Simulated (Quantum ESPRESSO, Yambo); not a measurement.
An input for Yambo 5.3.0 (InS (GaSe-type monolayer)):

```
optics
bss
bse
em1s
dipoles
rim_cut
rim_w
RandQpts= 3000000
RandGvec= 100 RL
CUTGeo= "slab z"
RandGvecW= 9 RL
Chimod= "HARTREE"
BSKmod= "SEX"
BSEmod= "resonant"
BSSmod= "d"
BSENGexx= 20 Ry
BSENGBlk= 4 Ry
% BSEQptR
 1 | 1 |
%
% BSEBands
 45 | 58 |
%
% BEnRange
 0 | 6 | eV
%
% BDmRange
 0.05 | 0.05 | eV
%
BEnSteps= 121
% BLongDir
 1 | 0 | 0 |
%
% BndsRnXs
 17 | 114 |
%
NGsBlkXs= 4 Ry
% LongDrXs
 1 | 1 | 0 |
%
% KfnQP_E
 1.628 | 1.0 | 1.0 |
%
WRbsWF
FFTGvecs= 36 Ry
```

```sh
OMP_NUM_THREADS=4 mpirun -n 2 yambo -F bse2.in -J bse2 -C bse2 > bse2.log
```

The stored states that it reads are on a 6×6×1 mesh. The cell holds 4 atoms: 2 In and 2 S. Cell: a = 3.925 Å, b = 3.925 Å, c = 19.000 Å, α = 90.0°, β = 90.0°, γ = 120.0°. Vacuum lies along c.

**Question.** How long will it take on 2 MPI ranks of Arm Neoverse V1, shared host, and how much memory?

It took 1.8 min; on shared hardware allow 55 s to 3.7 min. Peak host memory was 1.1 GiB.

The kernel grows as the square of the matrix size, and full diagonalisation as its cube.

[Paths, hosts, dates, memory and timing lines, banners, echoed tables and standing remarks are left out of the program output.]

[Logs are printed without paths, hosts, clocks, repeated set-up lines and the standing remarks that a program may print on its own settings, such as how far it seeks lower states.]

[Runs of the session that timed out or met a known fault of the program may be left out.]

[Hosts, paths, dates, database ids (printed as entryN), source tags and the programs' standing remarks are cut or masked in the printed files.]

[This study's Quantum ESPRESSO runs used version 7.5.]
